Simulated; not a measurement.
## AgBr (model cell, started as NiAs type): from the cell to its phonons

Wanted: phonon frequencies of AgBr (model cell, started as NiAs type) and what follows from them.

Method: DFT PBE, scalar-relativistic, plane waves, PAW.

Most raw output is cut from this account.

The structure was built from a prototype and need not be the compound's stable phase.

### 1. The starting structure

Symmetry: P6_3/mmc, No. 194, hexagonal system. Conventional cell: a = 4.266 Å, b = 4.266 Å, c = 6.826 Å, α = 90.00°, β = 90.00°, γ = 120.00°. Nearest to Ag lie 6 Br at 3.00 Å. Nearest to Br lie 6 Ag at 3.00 Å. Farther neighbours and most contacts between anions are not listed.

### 2. Relaxation

Harmonic phonons are second derivatives at a point where the forces vanish, and they are wanted at zero stress, so atoms and cell are relaxed first.

The input, input.yaml:

```yaml
crystal:
  lattice:
    - [4.26626, 0.0, 0.0]
    - [-2.13313, 3.69469, 0.0]
    - [0.0, 0.0, 6.82601]
  atoms:
    - { symbol: Ag, position: [0.0, 0.0, 0.0] }
    - { symbol: Ag, position: [0.0, 0.0, 0.5] }
    - { symbol: Br, position: [0.333333, 0.666667, 0.25] }
    - { symbol: Br, position: [0.666667, 0.333333, 0.75] }
kpoints:
  mp_grid: { grid: [6, 6, 4] }
hamiltonian:
  xc: pbe
scf:
  occupations: { method: gaussian, width: 0.02 }
output:
  forces: true
  stress: true
  eigenvalues: true
  write_density: true
  write_potential: true
  elf: true
  volumetric_format: npy
relax:
  adjacent_minimum: "off"
  f_tol: 0.005
  max_steps: 80
  cell: { stress_tol: 0.05 }
```

The run is started by

```console
> dft run input.yaml --threads 4 --pin off --max-ram 7168MiB --backend cpu --events-out ev --progress --plain --runs-dir out
```

Wall time 40 s (4 threads of Arm Neoverse N1, shared host); peak memory 0.44 GiB.

Step by step:

```csv
step,energy less that of the first step (eV),largest force component (eV/Å),pressure (GPa),volume (Å³)
1,0.0000,0.0000,-2.21,107.60
2,-0.0566,0.0000,-0.15,100.93
3,-0.0614,0.0000,0.10,100.22
4,-0.0657,0.0000,0.04,100.27
5,-0.0665,0.0000,0.01,100.26
6*,-0.0649,0.0000,0.01,100.26
```

Relaxation steps marked * repeat the geometry before them on a plane-wave basis chosen anew for their cell, so energy and pressure can jump there.

Forces are held to the 24 operations that the run works with; a distortion that breaks them can't arise in this run.

```csv
"conventional cell, symmetrised",before,after,change
a (Å),4.266,4.269,+0.1 %
b (Å),4.266,4.269,+0.1 %
c (Å),6.826,6.352,-6.9 %
volume (Å³/atom),26.90,25.07,-6.8 %
```

Numbers from this step:

| Property | Result |
| --- | --- |
| pressure | 0.007374 GPa |
| gap on the k-mesh | 0.6079 eV |
| volume per atom | 25.07 Å³ |
| direct gap on mesh | 0.6263 eV |

ELF in the ac plane at fractional y = 1.000, with atoms of Ag within 0.2 Å of it. It is the smooth field of the valence electrons, not physical close to the nuclei.

Ten even steps from '0' (0.05) to '9' (0.83), each cell a mean:
```
87520000001368
65410122100246
33101355420123
11002577741001
00013688752000
10012678752000
22101466521012
55310133210145
87520000001367
98531000001469
87520000001368
65410122100246
33101355420123
11002577741001
00013688752000
10012678752000
22101466521012
55310133210145
87520000001367
98531000001469
```
Columns run along a (4.3 Å), rows up along c (6.4 Å). Atoms in or near the plane, at fractional coordinates: Ag at (0.00, 0.00), Ag at (0.00, 0.50).

Valence density in the ac plane at fractional y = 1.000, with atoms of Ag within 0.2 Å of it. It is the smooth field of the valence electrons, not physical close to the nuclei.

Values in e/Å³, 20 rows by 14 columns, each cell a mean:
```
15 10  3  1  0  0  0  0  0  0  0  1  6 12
 7  4  1  0  0  0  0  0  0  0  0  1  2  5
 1  1  0  0  0  0  0  0  0  0  0  0  1  1
 0  0  0  0  0  0  0  0  0  0  0  0  0  0
 0  0  0  0  0  0  0  0  0  0  0  0  0  0
 0  0  0  0  0  0  0  0  0  0  0  0  0  0
 1  1  0  0  0  0  0  0  0  0  0  0  0  1
 4  2  1  0  0  0  0  0  0  0  0  0  1  3
12  8  3  1  0  0  0  0  0  0  0  1  5 10
19 13  4  1  0  0  0  0  0  0  0  1  7 15
15 10  3  1  0  0  0  0  0  0  0  1  6 12
 7  4  1  0  0  0  0  0  0  0  0  1  2  5
 1  1  0  0  0  0  0  0  0  0  0  0  1  1
 0  0  0  0  0  0  0  0  0  0  0  0  0  0
 0  0  0  0  0  0  0  0  0  0  0  0  0  0
 0  0  0  0  0  0  0  0  0  0  0  0  0  0
 1  1  0  0  0  0  0  0  0  0  0  0  0  1
 4  2  1  0  0  0  0  0  0  0  0  0  1  3
12  8  3  1  0  0  0  0  0  0  0  1  5 10
19 13  4  1  0  0  0  0  0  0  0  1  7 15
```
Columns run along a (4.3 Å), rows up along c (6.4 Å). Atoms in or near the plane, at fractional coordinates: Ag at (0.00, 0.00), Ag at (0.00, 0.50).

Electrostatic potential energy in the ac plane at fractional y = 1.000, with atoms of Ag within 0.2 Å of it. With pseudopotentials it is smooth inside the atoms' cores, unlike the true potential.

Ten even steps from '_' (-31 eV) to '@' (12 eV), each cell a mean:
```
____--**@@@@@@@@@@@@%%++::__
..::++%%@@@@@@@@@@@@@@##==::
++**%%@@@@@@@@@@@@@@@@%%##**
%%%%@@@@@@@@@@@@@@@@@@@@@@%%
@@@@@@@@@@@@@@@@@@@@@@@@@@@@
@@@@@@@@@@@@@@@@@@@@@@@@@@@@
####%%@@@@@@@@@@@@@@@@@@%%##
::==**%%@@@@@@@@@@@@@@%%++--
__..--##@@@@@@@@@@@@%%**::__
____::**@@@@@@@@@@@@%%++..__
____--**@@@@@@@@@@@@%%++::__
..::++%%@@@@@@@@@@@@@@##==::
++**%%@@@@@@@@@@@@@@@@%%##**
%%%%@@@@@@@@@@@@@@@@@@@@@@%%
@@@@@@@@@@@@@@@@@@@@@@@@@@@@
@@@@@@@@@@@@@@@@@@@@@@@@@@@@
####%%@@@@@@@@@@@@@@@@@@%%##
::==**%%@@@@@@@@@@@@@@%%++--
__..--##@@@@@@@@@@@@%%**::__
____::**@@@@@@@@@@@@%%++..__
```
Columns run along a (4.3 Å; values clipped at the 3rd and 97th percentile), rows up along c (6.4 Å). Atoms in or near the plane, at fractional coordinates: Ag at (0.00, 0.00), Ag at (0.00, 0.50).

In this step the volume went from 26.90 to 25.07 Å³/atom.

### 3. Tight relaxation

Phonons need a cell at rest on their own settings, so the relaxation is repeated with tight tolerances on forces and stress, using the mesh and the filling of the phonon run that follows.

The input, input.yaml:

```yaml
crystal:
  lattice:
    - [4.2690960937, 0.0, 0.0]
    - [-2.1345480469, 3.6971456684, 0.0]
    - [0.0, 0.0, 6.352495873]
  atoms:
    - { symbol: Ag, position: [0.0, 0.0, 0.0] }
    - { symbol: Ag, position: [0.0, 0.0, 0.5] }
    - { symbol: Br, position: [0.3333333333, 0.6666666667, 0.25] }
    - { symbol: Br, position: [0.6666666667, 0.3333333333, 0.75] }
kpoints:
  mp_grid: { grid: [6, 6, 4] }
hamiltonian:
  xc: pbe
scf:
  occupations: { method: fixed }
output:
  forces: true
  stress: true
  eigenvalues: true
relax:
  adjacent_minimum: "off"
  f_tol: 0.001
  max_steps: 60
  cell: { stress_tol: 0.01 }
```

Elapsed: 26 s, on 4 threads; peak memory 0.43 GiB.

The steps of the relaxation:

```csv
step,energy less that of the first step (eV),largest force component (eV/Å),pressure (GPa),volume (Å³)
1,0.0000,0.0000,0.01,100.26
2,0.0000,0.0000,0.00,100.28
3,0.0000,0.0000,0.00,100.30
4*,0.0000,0.0000,0.00,100.30
```

Relaxation steps marked * repeat the geometry before them on a plane-wave basis chosen anew for their cell, so energy and pressure can jump there.

Forces are held to the 24 operations that the run works with; a distortion that breaks them can't arise in this run.

```csv
"conventional cell, symmetrised",before,after,change
a (Å),4.269,4.267,-0.0 %
b (Å),4.269,4.267,-0.0 %
c (Å),6.352,6.360,+0.1 %
volume (Å³/atom),25.07,25.07,+0.0 %
```

The relaxed structure:

```xyz
4
Lattice="4.2672 0.0000 0.0000 -2.1336 3.6955 0.0000 0.0000 0.0000 6.3603" Properties=species:S:1:pos:R:3 pbc="T T T"
Ag    0.0000    0.0000    0.0000
Ag    0.0000    0.0000    3.1802
Br    0.0000    2.4637    1.5901
Br    2.1336    1.2318    4.7702
```

This step gave:

```
pressure           : -0.003417 GPa
gap on the k-mesh  : 0.6087 eV
direct gap on mesh : 0.6267 eV
```

The forces vanish by symmetry and the pressure is -0.003 GPa, within the tolerances set. The cell now holds 25.07 Å³/atom.

### 4. Linear response at the zone centre

The zone centre comes first: it holds the modes that light can see, as far as symmetry allows. The response to a homogeneous field gives the Born charges and the dielectric tensor, and its change with displacement the Raman tensors.

The input, input.yaml:

```yaml
crystal:
  lattice:
    - [4.2672195543, 0.0, 0.0]
    - [-2.1336097772, 3.6955205375, 0.0]
    - [0.0, 0.0, 6.3603136227]
  atoms:
    - { symbol: Ag, position: [0.0, 0.0, 0.0] }
    - { symbol: Ag, position: [0.0, 0.0, 0.5] }
    - { symbol: Br, position: [0.3333333333, 0.6666666667, 0.25] }
    - { symbol: Br, position: [0.6666666667, 0.3333333333, 0.75] }
kpoints:
  mp_grid: { grid: [6, 6, 4] }
hamiltonian:
  xc: pbe
scf:
  occupations: { method: fixed }
output:
  eigenvalues: true
phonons:
  method: dfpt
  dielectric: true
  rigid_motions: translations
  raman: true
```

It took 18 min on 4 threads; peak memory 1.7 GiB; 42 min of CPU time.

Numbers from this step:

```
sum-rule residual before enforcement                    : 8.32e-5 eV/Å²
miss of the charge sum rule                             : 0.007777 e
estimated error of the dielectric tensor                : 0.01760
estimated error of the Born charges                     : 0.02343 e
point group                                             : 6/mmm
highest optical mode at the zone centre (no LO-TO term) : 118.1 cm⁻¹
lowest optical zone-centre mode                         : 40.98 cm⁻¹
mean high-frequency dielectric constant                 : 5.942
largest Born charge (third of the trace)                : 1.523 e
mean static dielectric constant                         : 21.05
top of the zone-centre spectrum with the field          : 119.5 cm⁻¹
```

Without the LO-TO term. Patterns of degenerate modes are one choice out of their space. Modes at Γ, with each element's share of the kinetic energy:

```csv
mode,frequency (cm⁻¹),symmetry,Ag %,Br %
1,0.0,acoustic,57,43
2,0.0,acoustic,57,43
3,0.0,acoustic,57,43
4,41.0,A2u,43,57
5,43.5,E2u,100,0
6,43.5,E2u,100,0
7,56.7,E2g,0,100
8,56.7,E2g,0,100
9,74.8,E1u,43,57
10,74.8,E1u,43,57
11,79.7,B2u,100,0
12,118.1,B1g,0,100
```

Displacements in mode 4 (41.0 cm⁻¹), the largest set to 1:
```
Ag1  0.00  0.00 -0.74
Ag2  0.00  0.00 -0.74
Br3  0.00  0.00  1.00
Br4  0.00  0.00  1.00
```

Displacements in mode 10 (74.8 cm⁻¹), the largest set to 1:
```
Ag1  0.00 -0.74  0.00
Ag2  0.00 -0.74  0.00
Br3  0.00  1.00  0.00
Br4  0.00  1.00  0.00
```

Optical modes at the zone centre, without and with the macroscopic field of the longitudinal modes; each column is sorted by frequency, so a row need not hold one and the same mode. Modes with and without the field, by row:

```csv
rank among optical modes,no field (cm⁻¹),"q along (1, 0, 0) (cm⁻¹)","q along (0, 0, 1) (cm⁻¹)"
1,41,41,43.5
2,43.5,43.5,43.5
3,43.5,43.5,56.7
4,56.7,56.7,56.7
5,56.7,56.7,74.8
6,74.8,74.8,74.8
7,74.8,79.7,79.7
8,79.7,118.1,96.7
9,118.1,119.5,118.1
```

Born charge (rows field, columns displacement) (e), principal values of the symmetric part by kind of site:

```csv
atom,atoms with these values,low,middle,high,mean
Ag1,2,1.45,1.56,1.56,1.52
Br3,2,-1.56,-1.56,-1.45,-1.52
```

In full for Ag1:

```
1.56 0.00 0.00
0.00 1.56 0.00
0.00 0.00 1.45
```

High-frequency dielectric tensor:

```
5.99 0.00 0.00
0.00 5.99 0.00
0.00 0.00 5.85
```

Static dielectric tensor (ions relaxed, fixed cell):

```
15.28  0.00  0.00
 0.00 15.28  0.00
 0.00  0.00 32.58
```

Transverse modes. Infrared lines, with heights relative to the strongest:

```csv
position (cm⁻¹),label,relative intensity
41,A2u,43
44,E2u,0.0
57,E2g,0.0
75,E1u,100
80,B2u,0.0
118,B1g,0.0
```

Activity x (w_L - w)^4 (n + 1)/w, 532 nm, 300 K; the tensors are static ones, while 532 nm light lies above the computed direct gap, where resonance would change the heights; modes without the macroscopic field alone. Raman lines, with heights relative to the strongest:

```csv
position (cm⁻¹),label,relative intensity
41,A2u,0.0
44,E2u,0.0
57,E2g,100
75,E1u,0.0
80,B2u,0.0
118,B1g,0.0
```

Before it was imposed, the acoustic sum rule was missed by 8.3e-5 eV/Å² and the charge sum rule by 0.0078 e. Small misses are needed for a sound result but don't prove that mesh and cutoff are converged. The lowest optical mode is real, 41.0 cm⁻¹.

The log warns of the k mesh: “the force constants stand on the 6×6×4 k-mesh, whose period is 10.83 times the interband length at k = (0.0000, 0.0000, 0.0000), direct gap 0.627 eV, under 14: take them and everything formed from them as unconverged”.

### 5. The dispersion

The mesh has a single point along some directions, so zone-edge points there are not solved. Linear response on a 2×2×1 q mesh gives force constants as far as a supercell of that size would, and the tensors from the zone-centre run are typed in so that the long-range dipole term is interpolated apart.

input.yaml, the sections that differ from step 4:

```yaml
phonons:
  method: dfpt
  qmesh: [2, 2, 1]
  temperatures: { t_max: 1000, t_step: 50 }
  qpath:
    path:
      - [[0.0, 0.0, 0.0], [0.5, 0.0, 0.0], [0.33333333, 0.33333333, 0.0], [0.0, 0.0, 0.0], [0.0, 0.0, 0.5], [0.5, 0.0, 0.5], [0.33333333, 0.33333333, 0.5], [0.0, 0.0, 0.5]]
      - [[0.5, 0.0, 0.5], [0.5, 0.0, 0.0]]
      - [[0.33333333, 0.33333333, 0.5], [0.33333333, 0.33333333, 0.0]]
    npoints: 10
  non_analytic_term:
    high_frequency_dielectric_tensor: [[5.9873, 0.0, 0.0], [0.0, 5.9873, 0.0], [0.0, 0.0, 5.8506]]
    born_effective_charges:
      - { species: Ag, tensor: [[1.5598, 0.0, 0.0], [0.0, 1.5598, 0.0], [0.0, 0.0, 1.4492]] }
      - { species: Ag, tensor: [[1.5598, 0.0, 0.0], [0.0, 1.5598, 0.0], [0.0, 0.0, 1.4492]] }
      - { species: Br, tensor: [[-1.5598, 0.0, 0.0], [0.0, -1.5598, 0.0], [0.0, 0.0, -1.4492]] }
      - { species: Br, tensor: [[-1.5598, 0.0, 0.0], [0.0, -1.5598, 0.0], [0.0, 0.0, -1.4492]] }
    source: "zone-centre run at this cell"
# crystal, kpoints, hamiltonian, scf, output: as in step 4
```

Wall time 1.8 min (4 threads); peak memory 0.74 GiB; 4.2 min of CPU time.

This step gave:

```
sum-rule residual before enforcement                          : 4.98e-5 eV/Å²
lowest mode on the q mesh (acoustic modes at Γ apart)         : 28.68 cm⁻¹
highest frequency at a solved wavevector (no LO-TO term at Γ) : 119.7 cm⁻¹
```

Frequencies (cm⁻¹) solved at each irreducible wavevector; negative means imaginary. Frequencies by wavevector, by row:

```csv
q in reciprocal lattice units,star,mode 1,mode 2,mode 3,mode 4,mode 10,mode 11,mode 12
0 0 0,1,0,0,0,41,74.8,79.7,118.1
0 -0.5 0,3,28.7,29.3,33.1,42.1,100.8,115.5,119.7
```

Symmetry leaves 2 wavevectors to solve. The lowest mode among them, the acoustic zeros apart, lies at q = (0, -0.5, 0) and is real, 28.7 cm⁻¹.

### 6. Isotope substitution, element Ag, natural mass 107.868 amu

An isotope changes the mass and not the force constants, so no new electronic calculation is needed; the shifts show which modes move this element.

The same force constants with the mass of Ag changed from 107.868 to 108.905 u (phonopy, no LO-TO term). Both lists are sorted by frequency; levels can cross, so a row need not hold one and the same mode. Modes under 3 cm⁻¹ are left out. Isotope shifts, by row:

```csv
q,rank,natural mass (cm⁻¹),changed mass (cm⁻¹)
0 0 0,4,40.98,40.9
0 0 0,5,43.47,43.27
0 0 0,6,43.47,43.27
0 0 0,7,56.74,56.74
0 0 0,8,56.74,56.74
0 0 0,9,74.8,74.65
0 0 0,10,74.8,74.65
0 0 0,11,79.74,79.36
0 0 0,12,118.1,118.1
0 -0.5 0,1,28.68,28.55
0 -0.5 0,2,29.29,29.17
0 -0.5 0,3,33.06,32.94
0 -0.5 0,4,42.14,42.14
0 -0.5 0,5,45.3,45.1
0 -0.5 0,6,49.26,49.03
0 -0.5 0,7,54.89,54.89
0 -0.5 0,8,87.28,86.87
0 -0.5 0,9,99.87,99.82
0 -0.5 0,10,100.8,100.7
0 -0.5 0,11,115.5,115.4
0 -0.5 0,12,119.7,119.7
```

A mode of this element alone would shift by -0.48 %. The highest zone-centre frequency without the field goes from 118.1 to 118.1 cm⁻¹ (+0.0 %). The product of the frequency ratios over all optical modes at Γ is 0.980; the product rule, (m/m′)^(3k/2) (M′/M)^(3/2) with k = 2 such atoms and M the mass of the cell, gives 0.980.

### 7. Isotope substitution, element Br, natural mass 79.904 amu

The same for Br, from 79.90 to 80.92 u.

The same force constants with the mass of Br changed from 79.904 to 80.916 u (phonopy, no LO-TO term). Both lists are sorted by frequency; levels can cross, so a row need not hold one and the same mode. Modes under 3 cm⁻¹ are left out. Isotope shifts, by row:

```csv
q,rank,natural mass (cm⁻¹),changed mass (cm⁻¹)
0 0 0,4,40.98,40.84
0 0 0,5,43.47,43.47
0 0 0,6,43.47,43.47
0 0 0,7,56.74,56.38
0 0 0,8,56.74,56.38
0 0 0,9,74.8,74.54
0 0 0,10,74.8,74.54
0 0 0,11,79.74,79.74
0 0 0,12,118.1,117.3
0 -0.5 0,1,28.68,28.67
0 -0.5 0,2,29.29,29.25
0 -0.5 0,3,33.06,33.02
0 -0.5 0,4,42.14,41.88
0 -0.5 0,5,45.3,45.28
0 -0.5 0,6,49.26,49.26
0 -0.5 0,7,54.89,54.54
0 -0.5 0,8,87.28,87.27
0 -0.5 0,9,99.87,99.32
0 -0.5 0,10,100.8,100.3
0 -0.5 0,11,115.5,115
0 -0.5 0,12,119.7,119
```

A mode of this element alone would shift by -0.63 %. The highest zone-centre frequency without the field goes from 118.1 to 117.3 cm⁻¹ (-0.6 %). The product of the frequency ratios over all optical modes at Γ is 0.971; the product rule, (m/m′)^(3k/2) (M′/M)^(3/2) with k = 2 such atoms and M the mass of the cell, gives 0.971.

### 8. What came out

| Property | Result |
| --- | --- |
| space group after relaxation (within 0.01 Å) | P6_3/mmc |
| volume per atom | 25.1 Å³ |
| gap on the k-mesh | 0.609 eV |
| highest optical mode at the zone centre (no LO-TO term) | 118 cm⁻¹ |
| top of the zone-centre spectrum with the field | 120 cm⁻¹ |
| lowest optical zone-centre mode | 41.0 cm⁻¹ |
| mean high-frequency dielectric constant | 5.94 |
| mean static dielectric constant | 21.0 |
| largest Born charge (third of the trace) | 1.52 e |
| lowest mode on the q mesh (acoustic modes at Γ apart) | 28.7 cm⁻¹ |
| imaginary modes on the 2×2×1 q mesh | none |

In words: The structure is a minimum as far as tested: no mode is imaginary at the 2 irreducible wavevectors of the 2×2×1 mesh, and the softest away from the acoustic zeros lies at 29 cm⁻¹. Without the field, the optical modes at Γ span 41 to 118 cm⁻¹. The highest mode in this list at Γ, 118.1 cm⁻¹, is mostly motion of Br (100 % of the kinetic energy). With the macroscopic field of the longitudinal modes the top of the zone-centre spectrum lies at 120 cm⁻¹, against 118 cm⁻¹ without it. Lattice motion raises the mean dielectric constant from 5.942 to 21.05. The strongest infrared line is at 75 cm⁻¹. Averaged over orientations, the strongest Raman line at 532 nm and 300 K is at 57 cm⁻¹. The tensors are the static, non-resonant ones, while 532 nm light (2.33 eV) lies above the computed gap. With the field response the log warns that the k mesh is coarse for the force constants too, so the frequencies may not be converged. The q mesh is too sparse to interpolate, so only the solved wavevectors are given. The program warns that the interpolation holds no quadrupole term, so branches close to Γ can be off in this crystal. The starting cell was built on a prototype and not taken from a measurement, so the phase need not exist. These are harmonic frequencies at zero temperature: anharmonic shifts, linewidths and thermal expansion are left out.

[Logs are printed without paths, hosts, clocks, repeated set-up lines and the standing remarks that a program may print on its own settings, such as how far it seeks lower states.]

[Hosts, paths, dates, database ids (printed as entryN), source tags and the programs' standing remarks are cut or masked in the printed files.]
